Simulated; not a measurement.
**B on Pb(110): change of the work function**

How does B on the hollow site change the work function of Pb(110) as the layer fills?

Main program and level: unnamed code; plane-wave DFT, PBE, built-in PAW, in the first sound run; inputs show where later runs differ.

### 1. Starting point

The cell holds 5 atoms: 5 Pb. Cell: a = 4.950 Å, b = 3.500 Å, c = 25.000 Å, α = 90.0°, β = 90.0°, γ = 90.0°. Vacuum lies along c.

### 2. The clean slab

The bare slab comes first, as the zero from which every change is counted. The two lowest layers are held at bulk places and the upper ones relax. The dipole correction removes the false field that a one-sided slab makes across the periodic vacuum, so each face gets a flat vacuum level of its own.

The input, input.yaml:

```yaml
crystal:
  lattice:
    - [4.95, 0.0, 0.0]
    - [0.0, 3.5001785669, 0.0]
    - [0.0, 0.0, 25.0003571337]
  atoms:
    - { symbol: Pb, position: [0.0, 0.0, 0.3599948573] }
    - { symbol: Pb, position: [0.5, 0.5, 0.4299974287] }
    - { symbol: Pb, position: [0.0, 0.0, 0.5] }
    - { symbol: Pb, position: [0.5, 0.5, 0.5700025713] }
    - { symbol: Pb, position: [0.0, 0.0, 0.6400051427] }
kpoints:
  mp_grid: { grid: [6, 9, 1] }
hamiltonian:
  xc: pbe
scf:
  occupations: { method: fermi_dirac, width: 0.1 }
  convergence: { dr2_threshold: 1.0e-08 }
efield:
  axis: 3
  dipole_correction: true
  ramp_position: 0.97
  ramp_width: 0.06
relax:
  f_tol: 0.02
  max_steps: 60
  constraints: [{ sites: [0, 1] }]
output:
  write_potential: true
  write_density: true
  volumetric_format: npy
```

Run with:

```bash
$ dft run input.yaml --threads 4 --pin off --max-ram 12288MiB --backend cpu --events-out ev --progress --plain --runs-dir out
```

Numbers of over 12 decimals in the logs are rounded to 6 here.

Log:

```text
Engine: dft, aarch64-unknown-linux-gnu
Pseudopotentials: kind: paw
Pseudopotential: Pb, paw, valence charge 14, recommended cutoff 420 eV (normal), Pb.paw
Functional definition: PBE
  parameter kappa = 0.804
  parameter beta = 0.066725
  exchange = pbe_x(kappa = kappa, mu = beta*pi^2/3)
  correlation = pbe_c(beta = beta)
Crystal: 5 atoms, lattice volume = 433.153 Å³
Basis set: ecut = 420 eV, 8469 PW (Γ), exchange–correlation on 72×48×360 points (8 copies of the dense FFT grid, shifted against one another)
Bands: 42, of which v1, the nominal top of the filled ones, is band 35 counted from 1 (34 counted from 0)
Symmetry: 4 space group operations
k-points: 20 of 54
Non-local potential: Pb, projectors of the file, l = 0: 2, l = 1: 2, l = 2: 2, l = 3: 2
PAW form: soft (Blöchl's): semilocal exchange-correlation on the pseudo side does not see the compensation charge
PAW one-centre angular grid: Pb, 590 points (default); XC on 64 Gauss nodes
Initial density: superposition of atomic densities (neutral atoms: chi_scale 0, normalization atom), corrected by the library's trained network
Initial wavefunctions: pseudopotential atomic-orbital guess
Functional: x = pbe(κ = 0.804, μ = 0.219515), c = pbe(β = 0.066725)
SCF iter   1: F=—  HF=-59531.308527 eV  |F-HF|=—  |Δ(HF+E_count)|=         —  Δρ=9.04e-4  dr2=2.51e-2  ethr=1.77e-3  p=0.000 e·Å  D=8.96e-15 V/Å  ΔV_dip=-0.00 eV  dr2_dipole=5.36e-8  V_vac-E_F(+/−)=3.57/3.57 eV  ⟨swp⟩=8.7  Hψ=3744  notcnv=0
efield: sawtooth ramp at fractional position 0.9700 (set: `efield.ramp_position`, or a place that a band, a saddle search or an elastic batch's reference lends), width 0.0600; the density the first Hamiltonian is built on has a dipole p = 0.000 e·Å; the dipole correction subtracts the counter field D = 8.96e-15 V/Å, which shifts the + side's vacuum level by -0.00 eV against the − side's; the planar-averaged density in the ramp window peaks in size at 7.3e-6 e/Å³
preconditioner: auto → LDOS  [metal: Δε(μ)=0.038 eV  Ē_g=15.531 eV  σ=0.100 eV  W_gap=0.09  n_scr=56 (ndim 8)  ℏωp=14.9 eV  f_vac=0.580  D(μ)=3.91/eV (n_scr^D=12)  β→1.0]
SCF iter   2: F=—  HF=-59531.309536 eV  |F-HF|=—  |Δ(HF+E_count)|=   1.01e-3  Δρ=3.46e-4  dr2=5.80e-4  ethr=3.58e-5  p=-0.000 e·Å  D=-2.64e-6 V/Å  ΔV_dip=0.00 eV  dr2_dipole=4.47e-8  V_vac-E_F(+/−)=3.64/3.64 eV  ⟨swp⟩=3.3  Hψ=1795  notcnv=0  defer=1
SCF iter   3: F=—  HF=-59531.309758 eV  |F-HF|=—  |Δ(HF+E_count)|=   2.22e-4  Δρ=2.55e-4  dr2=4.81e-4  ethr=8.28e-7  p=-0.000 e·Å  D=-9.42e-7 V/Å  ΔV_dip=0.00 eV  dr2_dipole=8.87e-10  V_vac-E_F(+/−)=3.66/3.66 eV  ⟨swp⟩=2.2  Hψ=1591  notcnv=0  defer=1
SCF iter   4: F=—  HF=-59531.309639 eV  |F-HF|=—  |Δ(HF+E_count)|=   1.19e-4  Δρ=4.75e-5  dr2=1.80e-5  ethr=6.87e-7  p=-0.000 e·Å  D=-5.70e-7 V/Å  ΔV_dip=0.00 eV  dr2_dipole=1.05e-9  V_vac-E_F(+/−)=3.67/3.67 eV  ⟨swp⟩=2.0  Hψ=1535  notcnv=0  defer=1
SCF iter   5: F=—  HF=-59531.309632 eV  |F-HF|=—  |Δ(HF+E_count)|=   6.63e-6  Δρ=1.89e-5  dr2=2.06e-6  ethr=2.58e-8  p=0.000 e·Å  D=2.22e-7 V/Å  ΔV_dip=-0.00 eV  dr2_dipole=5.69e-13  V_vac-E_F(+/−)=3.67/3.67 eV  ⟨swp⟩=2.0  Hψ=1539  notcnv=0  defer=1
SCF iter   6: F=—  HF=-59531.309660 eV  |F-HF|=—  |Δ(HF+E_count)|=   2.79e-5  Δρ=4.54e-6  dr2=2.53e-7  ethr=2.95e-9  p=0.000 e·Å  D=1.64e-7 V/Å  ΔV_dip=-0.00 eV  dr2_dipole=3.57e-12  V_vac-E_F(+/−)=3.67/3.67 eV  ⟨swp⟩=2.0  Hψ=1545  notcnv=0  defer=1
SCF iter   7: F=—  HF=-59531.309660 eV  |F-HF|=—  |Δ(HF+E_count)|=   1.06e-7  Δρ=1.02e-6  dr2=1.09e-8  ethr=3.62e-10  p=0.000 e·Å  D=4.84e-8 V/Å  ΔV_dip=-0.00 eV  dr2_dipole=1.59e-13  V_vac-E_F(+/−)=3.67/3.67 eV  ⟨swp⟩=2.9  Hψ=1638  notcnv=0  defer=1
SCF iter   8: F=-59531.309660 eV  HF=-59531.309660 eV  |F-HF|=4.37e-11  |Δ(HF+E_count)|=   1.26e-8  Δρ=2.81e-7  dr2=5.90e-10  ethr=1.43e-11  p=0.000 e·Å  D=8.51e-9 V/Å  ΔV_dip=-0.00 eV  dr2_dipole=3.32e-15  V_vac-E_F(+/−)=3.67/3.67 eV  ⟨swp⟩=9.2  Hψ=5533  notcnv=0
SCF 1 converged in 8 iterations: F = -59531.309660 eV  dr2 = 5.90e-10
  greatest PAW one-centre occupation: 0.979 electrons in one spin orbital (limit 2), on the Pb atom at site 4 (counted from 0), in its partial waves of l = 2
relax step   1: F+E_penalty+E_count = -59531.30966026 eV  Δ(F+E_penalty+E_count) = +0.000e0 eV  max|allowed force component| = 3.240e-1 eV/Å  Δτ_max = 0.0000 Å  (8 SCF iters, accepted)
Initial density: handed on by an earlier stage of this run
Initial wavefunctions: those handed on with the density
iter 1 solved again at ethr=1.41e-5 eV; its pass at ethr=3.10e-3 eV (dr2=9.86e-3 eV) is discarded
SCF iter   1: F=—  HF=-59531.335035 eV  |F-HF|=—  |Δ(HF+E_count)|=         —  Δρ=5.66e-4  dr2=1.09e-2  ethr=1.41e-5  p=0.000 e·Å  D=8.07e-8 V/Å  ΔV_dip=-0.00 eV  dr2_dipole=3.39e-3  V_vac-E_F(+/−)=3.68/3.68 eV  ⟨swp⟩=2.0  Hψ=2994  notcnv=0  defer=2
efield: sawtooth ramp at fractional position 0.9700 (set: `efield.ramp_position`, or a place that a band, a saddle search or an elastic batch's reference lends), width 0.0600; the density the first Hamiltonian is built on has a dipole p = 0.000 e·Å; the dipole correction subtracts the counter field D = 8.07e-8 V/Å, which shifts the + side's vacuum level by -0.00 eV against the − side's; the planar-averaged density in the ramp window peaks in size at 4.5e-7 e/Å³
preconditioner: auto → LDOS  [metal: Δε(μ)=0.011 eV  Ē_g=15.551 eV  σ=0.100 eV  W_gap=0.03  n_scr=56 (ndim 8)  ℏωp=14.9 eV  f_vac=0.581  D(μ)=3.94/eV (n_scr^D=12)  β→1.0]
SCF iter   2: F=—  HF=-59531.334228 eV  |F-HF|=—  |Δ(HF+E_count)|=   8.07e-4  Δρ=1.55e-4  dr2=8.50e-4  ethr=1.41e-5  p=-0.002 e·Å  D=-8.05e-4 V/Å  ΔV_dip=0.02 eV  dr2_dipole=2.88e-4  V_vac-E_F(+/−)=3.69/3.67 eV  ⟨swp⟩=1.5  Hψ=848  notcnv=0  defer=2
SCF iter   3: F=—  HF=-59531.334272 eV  |F-HF|=—  |Δ(HF+E_count)|=   4.33e-5  Δρ=1.08e-4  dr2=7.84e-5  ethr=1.21e-6  p=-0.002 e·Å  D=-8.61e-4 V/Å  ΔV_dip=0.02 eV  dr2_dipole=7.25e-6  V_vac-E_F(+/−)=3.69/3.67 eV  ⟨swp⟩=3.0  Hψ=1617  notcnv=0  defer=2
SCF iter   4: F=—  HF=-59531.334250 eV  |F-HF|=—  |Δ(HF+E_count)|=   2.20e-5  Δρ=2.41e-5  dr2=8.84e-6  ethr=1.12e-7  p=-0.002 e·Å  D=-8.13e-4 V/Å  ΔV_dip=0.02 eV  dr2_dipole=1.20e-6  V_vac-E_F(+/−)=3.69/3.67 eV  ⟨swp⟩=2.0  Hψ=1539  notcnv=0  defer=2
SCF iter   5: F=—  HF=-59531.334281 eV  |F-HF|=—  |Δ(HF+E_count)|=   3.18e-5  Δρ=5.79e-6  dr2=4.61e-7  ethr=1.26e-8  p=-0.002 e·Å  D=-7.61e-4 V/Å  ΔV_dip=0.02 eV  dr2_dipole=3.38e-9  V_vac-E_F(+/−)=3.69/3.67 eV  ⟨swp⟩=2.9  Hψ=1583  notcnv=0  defer=2
SCF iter   6: F=—  HF=-59531.334281 eV  |F-HF|=—  |Δ(HF+E_count)|=   7.40e-8  Δρ=2.87e-6  dr2=6.06e-8  ethr=6.59e-10  p=-0.002 e·Å  D=-7.18e-4 V/Å  ΔV_dip=0.02 eV  dr2_dipole=4.79e-9  V_vac-E_F(+/−)=3.69/3.67 eV  ⟨swp⟩=2.8  Hψ=1572  notcnv=0  defer=2
SCF iter   7: F=-59531.334281 eV  HF=-59531.334281 eV  |F-HF|=3.74e-9  |Δ(HF+E_count)|=   2.82e-9  Δρ=5.51e-7  dr2=2.33e-9  ethr=1.43e-11  p=-0.002 e·Å  D=-7.02e-4 V/Å  ΔV_dip=0.02 eV  dr2_dipole=3.54e-10  V_vac-E_F(+/−)=3.69/3.67 eV  ⟨swp⟩=9.9  Hψ=6214  notcnv=0
SCF 2 converged in 7 iterations: F = -59531.334281 eV  dr2 = 2.33e-9
  greatest PAW one-centre occupation: 0.979 electrons in one spin orbital (limit 2), on the Pb atom at site 0 (counted from 0), in its partial waves of l = 2
relax step   2: F+E_penalty+E_count = -59531.33428150 eV  Δ(F+E_penalty+E_count) = -2.462e-2 eV  max|allowed force component| = 9.831e-2 eV/Å  Δτ_max = 0.1002 Å  (7 SCF iters, accepted)
SCF iter   1: F=—  HF=-59531.337286 eV  |F-HF|=—  |Δ(HF+E_count)|=         —  Δρ=2.97e-4  dr2=9.08e-4  ethr=3.44e-5  p=-0.002 e·Å  D=-7.02e-4 V/Å  ΔV_dip=0.02 eV  dr2_dipole=2.04e-4  V_vac-E_F(+/−)=3.69/3.68 eV  ⟨swp⟩=3.8  Hψ=2238  notcnv=0  defer=3
efield: sawtooth ramp at fractional position 0.9700 (set: `efield.ramp_position`, or a place that a band, a saddle search or an elastic batch's reference lends), width 0.0600; the density the first Hamiltonian is built on has a dipole p = -0.002 e·Å; the dipole correction subtracts the counter field D = -7.02e-4 V/Å, which shifts the + side's vacuum level by +0.02 eV against the − side's; the planar-averaged density in the ramp window peaks in size at 5.2e-7 e/Å³
preconditioner: auto → LDOS  [metal: Δε(μ)=0.014 eV  Ē_g=15.566 eV  σ=0.100 eV  W_gap=0.03  n_scr=56 (ndim 8)  ℏωp=14.9 eV  f_vac=0.582  D(μ)=3.95/eV (n_scr^D=12)  β→1.0]
SCF iter   2: F=—  HF=-59531.337177 eV  |F-HF|=—  |Δ(HF+E_count)|=   1.09e-4  Δρ=8.02e-5  dr2=5.76e-5  ethr=1.30e-6  p=-0.003 e·Å  D=-1.13e-3 V/Å  ΔV_dip=0.03 eV  dr2_dipole=3.45e-6  V_vac-E_F(+/−)=3.70/3.67 eV  ⟨swp⟩=2.0  Hψ=1201  notcnv=0  defer=3
SCF iter   3: F=—  HF=-59531.337190 eV  |F-HF|=—  |Δ(HF+E_count)|=   1.26e-5  Δρ=4.85e-5  dr2=1.71e-5  ethr=8.23e-8  p=-0.003 e·Å  D=-1.15e-3 V/Å  ΔV_dip=0.03 eV  dr2_dipole=2.49e-7  V_vac-E_F(+/−)=3.70/3.67 eV  ⟨swp⟩=2.0  Hψ=1555  notcnv=0  defer=3
SCF iter   4: F=—  HF=-59531.337192 eV  |F-HF|=—  |Δ(HF+E_count)|=   2.30e-6  Δρ=1.69e-5  dr2=1.97e-6  ethr=2.44e-8  p=-0.003 e·Å  D=-1.13e-3 V/Å  ΔV_dip=0.03 eV  dr2_dipole=6.23e-9  V_vac-E_F(+/−)=3.70/3.67 eV  ⟨swp⟩=2.0  Hψ=1550  notcnv=0  defer=3
SCF iter   5: F=—  HF=-59531.337224 eV  |F-HF|=—  |Δ(HF+E_count)|=   3.16e-5  Δρ=3.86e-6  dr2=1.31e-7  ethr=2.81e-9  p=-0.003 e·Å  D=-1.11e-3 V/Å  ΔV_dip=0.03 eV  dr2_dipole=2.23e-8  V_vac-E_F(+/−)=3.70/3.67 eV  ⟨swp⟩=2.0  Hψ=1498  notcnv=0  defer=3
SCF iter   6: F=—  HF=-59531.337224 eV  |F-HF|=—  |Δ(HF+E_count)|=   3.14e-8  Δρ=1.68e-6  dr2=2.43e-8  ethr=1.87e-10  p=-0.003 e·Å  D=-1.09e-3 V/Å  ΔV_dip=0.03 eV  dr2_dipole=2.19e-10  V_vac-E_F(+/−)=3.70/3.67 eV  ⟨swp⟩=2.0  Hψ=1549  notcnv=0  defer=3
SCF iter   7: F=-59531.337224 eV  HF=-59531.337224 eV  |F-HF|=1.80e-9  |Δ(HF+E_count)|=   5.62e-9  Δρ=3.54e-7  dr2=1.12e-9  ethr=1.43e-11  p=-0.003 e·Å  D=-1.09e-3 V/Å  ΔV_dip=0.03 eV  dr2_dipole=1.92e-10  V_vac-E_F(+/−)=3.70/3.67 eV  ⟨swp⟩=9.5  Hψ=5708  notcnv=0
SCF 3 converged in 7 iterations: F = -59531.337224 eV  dr2 = 1.12e-9
relax step   3: F+E_penalty+E_count = -59531.33722378 eV  Δ(F+E_penalty+E_count) = -2.942e-3 eV  max|allowed force component| = 1.296e-2 eV/Å  Δτ_max = 0.0374 Å  (7 SCF iters, accepted)
NSCF: frozen V_eff on 20 k-points
the band table was solved once a step of the walk had ended and its energy, with any forces and stress, was formed, with the checks that follow a solve (4236 applications of the Hamiltonian). They found nothing against the state; the energy, forces and stress were not computed again (output.eigenvalues in the input reference)
WARN: The output density's exchange-correlation potential varies sharply where the density is thin. Do not read a vacuum level from v_tot or v_xc, or from such a field of the output density. On a cell that repeats whose density bears no net charge and no dipole along the vacuum's axis use v_es (v_loc + v_h of the components); under efield.dipole_correction with no amplitude use v_es + v_field, which holds any externa [...]
SCF converged after 7 iterations
Free energy (F): -59531.337224 eV
Harris-Foulkes:  -59531.337224 eV  (|F-HF|=1.80e-9)
Internal energy: -59531.217608 eV  (E = F + TS)
E sigma→0 (E₀):  -59531.277416 eV
Entropy (-TS):   -0.119615 eV (-23.923 meV/atom)
Fermi energy:    1.449110 eV
Dipole field:    D = -0.001073 V/Å  (p = -0.002570 e·Å, saw-weighted, corrected)
Work function:   Φ+ = 3.6981 eV   Φ− = 3.6713 eV
Levels:          The Fermi level and band energies are counted from a zero that moves with the ramp; work functions are not
--- Per-component energies (eV) ---
  E_band       = -846.001258
  E_kinetic    = 1441.341269
  E_local      = -50659.056200  (includes V_loc(G=0)·N_el)
  E_nonlocal   = 1747.590114
  E_hartree    = 24478.520930
  E_xc         = -1101.375292
  E_vxc        = -658.990617  (∫ρ·V_xc dr)
  E_paw        = -52027.904077  (= ΣΔE_a)
  E_vpaw       = -1673.925556  (= ΣTr[D̂ρ^β])
  E_aug_tail   = 0.000243  (compensation charges beyond the density's cutoff)
  E_efield     = 0.000001  (sawtooth field / dipole correction)
  E_vefield    = 0.001088  (∫n·V_field dr)
  E_ewald      = 16589.665404
  E_smearing   = -0.119615  (= −TS)
  E_closure    = 0.000000  (closes the sum)
  Σ components = -59531.337224   (vs F -59531.337224, Δ=0.00e0)
--- Forces (eV/Å), atoms counted from 1 ---
  atom   1  Pb     0.00000000     0.00000000     0.22668086
  atom   2  Pb     0.00000000     0.00000000    -0.22507630
  atom   3  Pb     0.00000000     0.00000000    -0.01295983
  atom   4  Pb     0.00000000     0.00000000     0.00259873
  atom   5  Pb     0.00000000     0.00000000     0.00875680
  max |Σ_I F_I| component: 2.61e-7 eV/Å
--- Band table (eV; the first three rows and the last of 20) ---
  k-point 0: bands = [... 31 lower, -0.0954, 0.0669, 0.5492, 1.9367, 2.0225, 2.2347, 3.9987, 4.3182, ... 3 higher]
  k-point 1: bands = [... 31 lower, 0.0817, 0.1172, 0.6413, 1.9788, 2.1630, 2.3799, 2.7503, 3.7768, ... 3 higher]
  k-point 2: bands = [... 31 lower, 0.0167, 0.5267, 0.6002, 1.1348, 2.0372, 2.1432, 2.5579, 2.8464, ... 3 higher]
  k-point 19: bands = [... 31 lower, -2.0262, -1.0827, -0.9651, 0.2260, 0.8160, 0.8752, 2.4011, 2.8905, ... 3 higher]
--- Relaxed structure (3 steps of the walk, 3 accepted, 0 SCFs on fresh bases) ---
  F+E_penalty+E_count = -59531.33722378 eV   max|allowed force component| = 1.296e-2 eV/Å
  atoms:
    - { symbol: Pb, position: [0.0, 0.0, 0.359995] }
    - { symbol: Pb, position: [0.5, 0.5, 0.429997] }
    - { symbol: Pb, position: [0.0, 0.0, 0.500185] }
    - { symbol: Pb, position: [0.5, 0.5, 0.575207] }
    - { symbol: Pb, position: [0.0, 0.0, 0.637503] }
```

It took 30 s on 4 threads of Arm Neoverse V1, shared host; peak memory 0.88 GiB.

The steps of the relaxation:

| step | energy less that of the first step (eV) | largest force component (eV/Å) |
| --- | --- | --- |
| 1 | 0.0000 | 0.3240 |
| 2 | -0.0246 | 0.0983 |
| 3 | -0.0276 | 0.0130 |

The run keeps the 4 symmetry operations that it works with, so distortions that break them were not tested.

The atoms that moved most (Å):

| atom | dx | dy | dz | length |
| --- | --- | --- | --- | --- |
| Pb4 | 0.000 | 0.000 | 0.130 | 0.130 |
| Pb5 | 0.000 | 0.000 | -0.063 | 0.063 |

Final coordinates:

```xyz
5
Lattice="4.9500 0.0000 0.0000 0.0000 3.5002 0.0000 0.0000 0.0000 25.0004" Properties=species:S:1:pos:R:3
Pb    0.0000    0.0000    9.0000
Pb    2.4750    1.7501   10.7501
Pb    0.0000    0.0000   12.5048
Pb    2.4750    1.7501   14.3804
Pb    0.0000    0.0000   15.9378
```

Numbers from this step:

- energy at zero smearing: -59531.2774 eV
- work function, upper face: 3.698 eV
- work function, lower face: 3.671 eV
- dipole along the normal: -0.002570 e·Å
- step between the vacuum levels: 0.02684 eV

Running mean over 1.75 Å of the planar mean; the ramp of the sawtooth is left out. Table of electron's electrostatic potential energy less the Fermi level by z:

z (Å), electron's electrostatic potential energy less the Fermi level (eV) and a bar from the least value:
```
      3.5       3.67 ##############################
      4.0       3.67 ##############################
      4.5       3.67 ##############################
      5.0       3.67 ##############################
      5.5       3.66 ##############################
      6.0       3.63 ##############################
      6.5       3.53 ##############################
      7.0       3.22 #############################
      7.5       2.09 #########################
      8.0      -0.32 ##################
      8.5      -2.93 ##########
      9.0      -4.77 #####
      9.5      -5.33 ###
     10.0      -5.44 ###
     10.5      -5.45 ###
     11.0      -5.45 ###
     11.5      -5.47 ###
     12.0      -5.47 ###
     12.5      -5.33 ###
     13.0      -4.96 ####
     13.5      -4.88 #####
     14.0      -5.13 ####
     14.5      -6.00 #
     15.0      -6.43 
     15.5      -6.25 #
     16.0      -5.09 ####
     16.5      -2.71 ###########
     17.0       0.01 ###################
     17.5       2.34 ##########################
     18.0       3.31 #############################
     18.5       3.58 ##############################
     19.0       3.66 ##############################
     19.5       3.69 ##############################
     20.0       3.69 ##############################
     20.5       3.70 ##############################
     21.0       3.70 ##############################
     21.5       3.70 ##############################
```

The relaxation took 3 steps and lowered the energy by 0.028 eV; the largest force on the free atoms ends at 0.013 eV/Å.

The work function of the upper face is 3.70 eV.

(Part 1 of 5 ends here.)

[Logs are printed without paths, hosts, clocks, repeated set-up lines and the standing remarks that a program may print on its own settings, such as how far it seeks lower states.]

[Hosts, paths, dates, database ids (printed as entryN), source tags and the programs' standing remarks are cut or masked in the printed files.]

[Maps of the electrostatic potential energy from the program leave out the sawtooth potential of an applied field or a dipole correction, so their vacuum need not be flat; planar profiles and work functions include it.]
